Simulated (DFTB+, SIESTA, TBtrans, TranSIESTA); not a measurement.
**Green-function transport: CO in line between two Ag chains (relaxed at zero bias, lead layers held)**

Aim: how much does the transmission of CO in line between two Ag chains (relaxed at zero bias, lead layers held) hang on the level of theory, and what does each level cost? The current runs along the third cell vector; the first and last atoms are layers of the leads.

Program: SIESTA 5.4.2, TranSIESTA 5.4.2, TBtrans 5.4.2, DFTB+ 25.1 with libNEGF and DFTB+ 25.1. Level of theory: PBE, numerical atomic orbitals (DZP), PseudoDojo norm-conserving files converted to PSML; other levels are named step by step, in the first sound run; inputs show where later runs differ. Results are calculated unless marked as measured.

### Step 1. The structure

The cell holds 12 atoms: 10 Ag, 1 C and 1 O. Cell: a = 9.000 Å, b = 9.000 Å, c = 28.818 Å, α = 90.0°, β = 90.0°, γ = 90.0°. Regions: left electrode layer, 3 atoms (3 Ag); scattering region, 6 atoms (4 Ag, 1 C and 1 O); right electrode layer, 3 atoms (3 Ag). Vacuum lies along a and b. The structure's axis is c.

### Step 2. Relaxation with the leads held

Contact distances set the coupling to the leads, so they are relaxed before any transport step; the lead layers are held so that they stay copies of the electrode cell.

File RELAX.fdf:

```
SystemLabel RELAX
NumberOfAtoms 12
NumberOfSpecies 3
%block ChemicalSpeciesLabel
  1 47 Ag
  2 6 C
  3 8 O
%endblock ChemicalSpeciesLabel
LatticeConstant 1.0 Ang
%block LatticeVectors
  9.000000 0.000000 0.000000
  0.000000 9.000000 0.000000
  0.000000 0.000000 28.818300
%endblock LatticeVectors
AtomicCoordinatesFormat Ang
%block AtomicCoordinatesAndAtomicSpecies
  4.500000 4.500000 1.330000 1
  4.500000 4.500000 3.990000 1
  4.500000 4.500000 6.650000 1
  4.500000 4.500000 9.310000 1
  4.500000 4.500000 11.970000 1
  4.500000 4.500000 13.884200 2
  4.500000 4.500000 15.044200 3
  4.500000 4.500000 16.848300 1
  4.500000 4.500000 19.508300 1
  4.500000 4.500000 22.168300 1
  4.500000 4.500000 24.828300 1
  4.500000 4.500000 27.488300 1
%endblock AtomicCoordinatesAndAtomicSpecies
XC.Functional GGA
XC.Authors PBE
PAO.BasisSize DZP
PAO.EnergyShift 0.01 Ry
PAO.SplitNorm 0.15
Mesh.Cutoff 300 Ry
ElectronicTemperature 800 K
Spin non-polarized
MaxSCFIterations 100
SCF.MustConverge false
SCF.DM.Tolerance 0.0002
SCF.H.Tolerance 0.002 eV
SCF.Mixer.Method Pulay
SCF.Mixer.Weight 0.1
SCF.Mixer.History 10
WriteMullikenPop 1
%block kgrid.MonkhorstPack
  1 0 0 0.0
  0 1 0 0.0
  0 0 4 0.0
%endblock kgrid.MonkhorstPack
MD.TypeOfRun Broyden
MD.Steps 40
MD.MaxForceTol 0.05 eV/Ang
MD.MaxDispl 0.15 Ang
Geometry.Must.Converge false
WriteForces true
WriteMDXmol true
%block Geometry.Constraints
  atom [1 -- 3]
  atom [10 -- 12]
%endblock Geometry.Constraints
```

On the command line:

```console
> OMP_NUM_THREADS=1 mpirun -n 2 siesta RELAX.fdf > relax.out
```

The log of the run:

```text
[set-up: chosen lines alone; mixer, timer, moment and ruler lines and repeats of a warning are left out throughout]
                           *  WELCOME TO SIESTA  *
reinit: Reading from file RELAX.fdf
reinit: System Label: RELAX
Semicore shell(s) with  8 electrons included in the valence for Ag
%block PAO.Basis                 # Define Basis set
# WARNING: This information might be incomplete!
Ag                    5                    # Species label, number of l-shells
 n=4   0   1                         # n, l, Nzeta
   2.481
   1.000
 n=5   0   2                         # n, l, Nzeta
   6.899      5.057
   1.000      1.000
 n=4   1   1                         # n, l, Nzeta
   2.799
   1.000
 n=5   1   1                         # n, l, Nzeta
   6.899
   1.000
 n=4   2   2                         # n, l, Nzeta
   4.369      2.859
   1.000      1.000
C                     2                    # Species label, number of l-shells
 n=2   0   2                         # n, l, Nzeta
   4.484      3.048
   1.000      1.000
 n=2   1   2 P   1                   # n, l, Nzeta, Polarization, NzetaPol
   5.436      3.692
   1.000      1.000
O                     2                    # Species label, number of l-shells
 n=2   0   2                         # n, l, Nzeta
   3.532      2.299
   1.000      1.000
 n=2   1   2 P   1                   # n, l, Nzeta, Polarization, NzetaPol
   4.300      2.782
   1.000      1.000
%endblock PAO.Basis
siesta: System type = chain
initatomlists: Number of atoms, orbitals, and projectors:     12   216   201
redata: Spin configuration                          = none
redata: Mesh Cutoff                                 =   300.0000 Ry
redata: Max. number of SCF Iter                     =      100
Total number of electrons:   200.000000
siesta: k-grid: Number of k-points = 3
  [ 1 -- 3 ]
  [ 10 -- 12 ]
                        Begin Broyden opt. move =      0
Attempting to read DM from file... Failed...
InitMesh: MESH = 96 x 96 x 320 = 2949120
InitMesh: Mesh cutoff (required, used) =   300.000   314.456 Ry
[...]
iscf     Eharris(eV)        E_KS(eV)     FreeEng(eV)     dDmax    Ef(eV) dHmax(eV)
   scf:    1   -42562.501252   -42694.273278   -42694.577251  1.741188 -2.134270 28.606849
   scf:    2   -42776.790335   -42743.351854   -42743.403976  0.916394 -2.951622 14.742480
   scf:    3   -42761.420302   -42754.239703   -42754.265799  0.434048 -3.300822  5.883686
   scf:    4   -42758.943200   -42756.912267   -42756.938998  0.196284 -3.515284  2.889153
   scf:    5   -42757.809504   -42757.742967   -42757.806004  0.221512 -3.819678  1.216193
   scf:    6   -42757.882731   -42757.828151   -42757.890566  0.030573 -3.785305  0.472733
   scf:    7   -42757.808025   -42757.827453   -42757.904735  0.018196 -3.799458  0.449414
   scf:    8   -42757.832653   -42757.841988   -42757.900146  0.021816 -3.769408  0.614898
   scf:    9   -42757.843672   -42757.843682   -42757.908355  0.008955 -3.788073  0.384850
   scf:   10   -42757.825554   -42757.837154   -42757.912563  0.011714 -3.813528  0.078171
   scf:   11   -42757.836751   -42757.837348   -42757.912926  0.006188 -3.812121  0.099937
   scf:   12   -42757.839096   -42757.838250   -42757.913159  0.000883 -3.814162  0.066878
[... 258 or more further cycles, with the geometry moves between them ...]
   scf:    3   -42759.142470   -42759.083560   -42759.134878  0.053742 -3.821662  0.078054
   scf:    4   -42759.082445   -42759.083024   -42759.134997  0.000716 -3.822450  0.036983
   scf:    5   -42759.081621   -42759.082343   -42759.135027  0.000810 -3.823283  0.007618
   scf:    6   -42759.082617   -42759.082481   -42759.135029  0.000273 -3.823098  0.003265
   scf:    7   -42759.082375   -42759.082428   -42759.135030  0.000073 -3.823129  0.000987
SCF Convergence by DM+H criterion
max |DM_out - DM_in|         :     0.0000729538
max |H_out - H_in|      (eV) :     0.0009865557
SCF cycle converged after 7 iterations
[...]
siesta: E_KS(eV) =           -42759.0824
[...]
Max    0.116219    constrained
[...]
Begin Broyden opt. move =     21
[...]
InitMesh: MESH = 96 x 96 x 320 = 2949120
InitMesh: Mesh cutoff (required, used) =   300.000   314.456 Ry
[...]
iscf     Eharris(eV)        E_KS(eV)     FreeEng(eV)     dDmax    Ef(eV) dHmax(eV)
   scf:    1   -42759.096538   -42759.085124   -42759.133433  0.005370 -3.817324  0.242533
   scf:    2   -42758.120214   -42758.751559   -42758.855870  0.051133 -3.877500  2.701213
   scf:    3   -42759.147271   -42759.084251   -42759.134921  0.049025 -3.820134  0.082293
   scf:    4   -42759.080982   -42759.082743   -42759.135080  0.001828 -3.822114  0.019919
   scf:    5   -42759.083200   -42759.082976   -42759.135098  0.000471 -3.821825  0.005240
   scf:    6   -42759.083168   -42759.083073   -42759.135099  0.000151 -3.821690  0.002499
   scf:    7   -42759.082995   -42759.083034   -42759.135099  0.000050 -3.821704  0.001118
SCF Convergence by DM+H criterion
max |DM_out - DM_in|         :     0.0000497031
max |H_out - H_in|      (eV) :     0.0011178749
SCF cycle converged after 7 iterations
[...]
siesta: E_KS(eV) =           -42759.0830
[...]
Max    0.007683    constrained
[...]
outcoor: Relaxed atomic coordinates (Ang):
[...]
siesta: Final energy (eV):
siesta:  Band Struct. =   -6211.719972
siesta:       Kinetic =   14919.694668
siesta:       Hartree =   32457.172628
siesta:         Edftu =       0.000000
siesta:       Eso     =       0.000000
siesta:    Ext. field =       0.000000
siesta:         Exch. =   -6126.103066
siesta:         Corr. =    -346.820318
siesta:     Bulk bias =       0.000000
siesta:   Exch.-corr. =   -6472.923385
siesta:  Ion-electron =  -80583.897096
siesta:       Ion-ion =   -3079.129849
siesta:       Ekinion =       0.000000
siesta: D3 dispersion =       0.000000
siesta:         Total =  -42759.083034
siesta:         Fermi =      -3.821704
siesta: Atomic forces (eV/Ang):
siesta:      1    0.000000    0.000000   -0.166604
siesta:      2   -0.000000    0.000000    0.203755
siesta:      3    0.000000   -0.000000   -0.927856
siesta:      4   -0.000000   -0.000000    0.000231
siesta:      5    0.000000    0.000000    0.001405
siesta:      6   -0.000000   -0.000000   -0.007683
siesta:      7    0.000000    0.000000    0.006135
siesta:      8    0.000000   -0.000000   -0.000725
siesta:      9   -0.000000    0.000000   -0.000690
siesta:     10   -0.000000   -0.000000    0.933329
siesta:     11    0.000000    0.000000   -0.188699
siesta:     12   -0.000000   -0.000000    0.162474
siesta: ----------------------------------------
siesta:    Tot   -0.000000   -0.000000    0.015072
[...]
WARNING: BASIS_ENTHALPY and BASIS_HARRIS_ENTHALPY files are deprecated. They will be removed in future releases.
[...]
Mulliken Atomic Populations:
Atom #   charge [q] valence [e]  Species
     1    -0.000106   19.000106  Ag
     2    -0.010230   19.010230  Ag
     3     0.002536   18.997464  Ag
     4    -0.089379   19.089379  Ag
     5     0.015242   18.984758  Ag
     6    -0.147993    4.147993  C
     7     0.301770    5.698230  O
     8     0.030100   18.969900  Ag
     9    -0.091448   19.091448  Ag
    10    -0.005619   19.005619  Ag
    11    -0.003097   19.003097  Ag
    12    -0.001775   19.001775  Ag
--------------------
 Total    -0.000000
[...]
Job completed
Job completed
```

Elapsed: 10 min, on 2 MPI ranks of Intel Xeon Platinum 8259CL at 2.50GHz (Skylake/Cascade Lake), shared host; peak memory 0.84 GiB.

Relaxation path:

| step | energy less that of the first step (eV) |
| --- | --- |
| 1 | 0.0000 |
| 2 | -0.6233 |
| 3 | -0.7390 |
| 4 | -1.0135 |
| 5 | -1.1068 |
| 6 | -1.2186 |
| 7 | -1.2003 |
| 8 | -1.0620 |
| 9 | -1.2252 |
| 10 | -1.1832 |
| 11 | -1.1197 |
| 12 | -1.2278 |
| 13 | -1.1512 |
| 14 | -1.2353 |
| 15 | -1.2359 |
| 16 | -1.2120 |
| 17 | -1.2433 |
| 18 | -1.2365 |
| 19 | -1.2294 |
| 20 | -1.2418 |
| 21 | -1.2424 |

The atoms that moved most (Å):

| atom | dx | dy | dz | length |
| --- | --- | --- | --- | --- |
| Ag8 | 0.000 | 0.000 | 0.295 | 0.295 |
| Ag5 | 0.000 | 0.000 | -0.276 | 0.276 |
| C6 | 0.000 | 0.000 | -0.200 | 0.200 |
| O7 | 0.000 | 0.000 | -0.198 | 0.198 |
| Ag9 | 0.000 | 0.000 | 0.118 | 0.118 |
| Ag4 | 0.000 | 0.000 | -0.111 | 0.111 |

Final coordinates:

```cif
data_structure
_symmetry_space_group_name_H-M 'P 1'
_symmetry_Int_Tables_number 1
_cell_length_a 9.0000
_cell_length_b 9.0000
_cell_length_c 28.8183
_cell_angle_alpha 90.000
_cell_angle_beta 90.000
_cell_angle_gamma 90.000
_cell_volume 2334.28
loop_
_atom_site_label
_atom_site_type_symbol
_atom_site_fract_x
_atom_site_fract_y
_atom_site_fract_z
_atom_site_occupancy
Ag1 Ag 0.50000 0.50000 0.04615 1
Ag2 Ag 0.50000 0.50000 0.13845 1
Ag3 Ag 0.50000 0.50000 0.23076 1
Ag4 Ag 0.50000 0.50000 0.31919 1
Ag5 Ag 0.50000 0.50000 0.40579 1
C6 C 0.50000 0.50000 0.47484 1
O7 O 0.50000 0.50000 0.51517 1
Ag8 Ag 0.50000 0.50000 0.59487 1
Ag9 Ag 0.50000 0.50000 0.68104 1
Ag10 Ag 0.50000 0.50000 0.76924 1
Ag11 Ag 0.50000 0.50000 0.86155 1
Ag12 Ag 0.50000 0.50000 0.95385 1
```

This step gave:

- free energy: -42759.1351 eV
- Fermi energy: -3.822 eV
- orbitals: 216
- largest force component on a free atom: 0.007683 eV/Å
- geometry steps: 22

The path lists 21 of the run's 22 geometries; the energy of the last one is missing from the table. From the first geometry to the last the energy changes by -1.24 eV.

### Step 3. The electrode

This step: PBE, numerical atomic orbitals (DZP), PseudoDojo norm-conserving files converted to PSML; periodic bulk run (SIESTA 5.4.2).

System of this step: principal layer of the lead. The cell holds 3 atoms: 3 Ag. Its edges and angles: a = 9.000 Å, b = 9.000 Å, c = 7.980 Å, α = 90.0°, β = 90.0°, γ = 90.0°. Vacuum lies along a and b. The structure's axis is c.

The half-infinite leads enter through self-energies, which come from the Hamiltonian of one bulk principal layer. This run also gives the lead's Fermi level, to which the junction is matched.

File ELEC.fdf:

```
SystemLabel ELEC
NumberOfAtoms 3
NumberOfSpecies 3
%block ChemicalSpeciesLabel
  1 47 Ag
  2 6 C
  3 8 O
%endblock ChemicalSpeciesLabel
LatticeConstant 1.0 Ang
%block LatticeVectors
  9.000000 0.000000 0.000000
  0.000000 9.000000 0.000000
  0.000000 0.000000 7.980000
%endblock LatticeVectors
AtomicCoordinatesFormat Ang
%block AtomicCoordinatesAndAtomicSpecies
  4.500000 4.500000 1.330000 1
  4.500000 4.500000 3.990000 1
  4.500000 4.500000 6.650000 1
%endblock AtomicCoordinatesAndAtomicSpecies
XC.Functional GGA
XC.Authors PBE
PAO.BasisSize DZP
PAO.EnergyShift 0.01 Ry
PAO.SplitNorm 0.15
Mesh.Cutoff 300 Ry
ElectronicTemperature 300 K
Spin non-polarized
MaxSCFIterations 200
SCF.MustConverge true
SCF.DM.Tolerance 0.0001
SCF.H.Tolerance 0.001 eV
SCF.Mixer.Method Pulay
SCF.Mixer.Weight 0.1
SCF.Mixer.History 10
WriteMullikenPop 1
%block kgrid.MonkhorstPack
  1 0 0 0.0
  0 1 0 0.0
  0 0 38 0.0
%endblock kgrid.MonkhorstPack
Diag.ParallelOverK true
TS.HS.Save true
TS.DE.Save true
```

On the command line:

```console
> OMP_NUM_THREADS=1 mpirun -n 2 siesta ELEC.fdf > dzp.lead.out
```

The log of the run:

```text
[set-up: chosen lines alone; mixer, timer, moment and ruler lines and repeats of a warning are left out throughout]
                           *  WELCOME TO SIESTA  *
reinit: Reading from file ELEC.fdf
reinit: System Label: ELEC
Semicore shell(s) with  8 electrons included in the valence for Ag
%block PAO.Basis                 # Define Basis set
# WARNING: This information might be incomplete!
Ag                    5                    # Species label, number of l-shells
 n=4   0   1                         # n, l, Nzeta
   2.481
   1.000
 n=5   0   2                         # n, l, Nzeta
   6.899      5.057
   1.000      1.000
 n=4   1   1                         # n, l, Nzeta
   2.799
   1.000
 n=5   1   1                         # n, l, Nzeta
   6.899
   1.000
 n=4   2   2                         # n, l, Nzeta
   4.369      2.859
   1.000      1.000
C                     2                    # Species label, number of l-shells
 n=2   0   2                         # n, l, Nzeta
   4.484      3.048
   1.000      1.000
 n=2   1   2 P   1                   # n, l, Nzeta, Polarization, NzetaPol
   5.436      3.692
   1.000      1.000
O                     2                    # Species label, number of l-shells
 n=2   0   2                         # n, l, Nzeta
   3.532      2.299
   1.000      1.000
 n=2   1   2 P   1                   # n, l, Nzeta, Polarization, NzetaPol
   4.300      2.782
   1.000      1.000
%endblock PAO.Basis
siesta: System type = chain
initatomlists: Number of atoms, orbitals, and projectors:      3    57    54
redata: Spin configuration                          = none
redata: Mesh Cutoff                                 =   300.0000 Ry
redata: Max. number of SCF Iter                     =      200
Total number of electrons:    57.000000
siesta: k-grid: Number of k-points = 20
Attempting to read DM from file... Failed...
InitMesh: MESH = 96 x 96 x 90 = 829440
InitMesh: Mesh cutoff (required, used) =   300.000   314.456 Ry
[...]
iscf     Eharris(eV)        E_KS(eV)     FreeEng(eV)     dDmax    Ef(eV) dHmax(eV)
   scf:    1   -12604.166376   -12630.587308   -12630.607920  1.592532 -2.130431 16.119128
   scf:    2   -12648.560382   -12640.744767   -12640.755525  0.779220 -3.217904  8.813787
   scf:    3   -12646.080215   -12643.832793   -12643.835399  0.339302 -3.734324  3.520562
   scf:    4   -12644.608542   -12644.356165   -12644.358676  0.166562 -4.059641  0.252267
   scf:    5   -12644.359200   -12644.357810   -12644.360325  0.007022 -4.098247  0.123864
   scf:    6   -12644.358644   -12644.358307   -12644.360826  0.005662 -4.130883  0.020474
   scf:    7   -12644.358333   -12644.358324   -12644.360843  0.001091 -4.134636  0.000817
mix: Pulay -- inversion failed, > SVD [rank/size] 4 / 6
   scf:    8   -12644.358324   -12644.358324   -12644.360843  0.000018 -4.134666  0.000463
SCF Convergence by DM+H criterion
max |DM_out - DM_in|         :     0.0000178930
max |H_out - H_in|      (eV) :     0.0004628689
SCF cycle converged after 8 iterations
[...]
siesta: E_KS(eV) =           -12644.3583
[...]
Max    0.000000    constrained
[...]
siesta: Final energy (eV):
siesta:  Band Struct. =   -1810.823449
siesta:       Kinetic =    4360.586715
siesta:       Hartree =    9395.988394
siesta:         Edftu =       0.000000
siesta:       Eso     =       0.000000
siesta:    Ext. field =       0.000000
siesta:         Exch. =   -1791.401991
siesta:         Corr. =    -100.484602
siesta:     Bulk bias =       0.000000
siesta:   Exch.-corr. =   -1891.886593
siesta:  Ion-electron =  -23379.978572
siesta:       Ion-ion =   -1129.068267
siesta:       Ekinion =       0.000000
siesta: D3 dispersion =       0.000000
siesta:         Total =  -12644.358324
siesta:         Fermi =      -4.134666
[...]
WARNING: BASIS_ENTHALPY and BASIS_HARRIS_ENTHALPY files are deprecated. They will be removed in future releases.
[...]
Mulliken Atomic Populations:
Atom #   charge [q] valence [e]  Species
     1     0.000000   19.000000  Ag
     2     0.000000   19.000000  Ag
     3    -0.000000   19.000000  Ag
--------------------
 Total     0.000000
[...]
Job completed
Job completed
```

Elapsed: 9.8 s, on 2 MPI ranks; peak memory 0.46 GiB.

This step gave:

```
free energy                                    : -12644.3608 eV
Fermi energy                                   : -4.135 eV
orbitals                                       : 57
largest coupling past the next principal layer : 0 eV
```

SIESTA lists orbital radii in bohr. The longest on the lead's atoms, 6.90 bohr, is 3.65 Å, so two such orbitals overlap up to 7.30 Å; the nearest atoms of layers two apart are 10.64 Å apart. The projectors of the pseudopotentials let the Hamiltonian reach a little farther than the overlap.

The open system couples each principal layer to its neighbours alone. The stored Hamiltonian has no element past the next layer.

(Continued in part 2 of 6.)

[Logs are printed without paths, hosts, clocks, repeated set-up lines and the standing remarks that a program may print on its own settings, such as how far it seeks lower states.]

[Hosts, paths, dates, database ids (printed as entryN), source tags and the programs' standing remarks are cut or masked in the printed files.]

[The hand estimate by Mott's formula is printed only where it lies within 25 % of the full integral.]
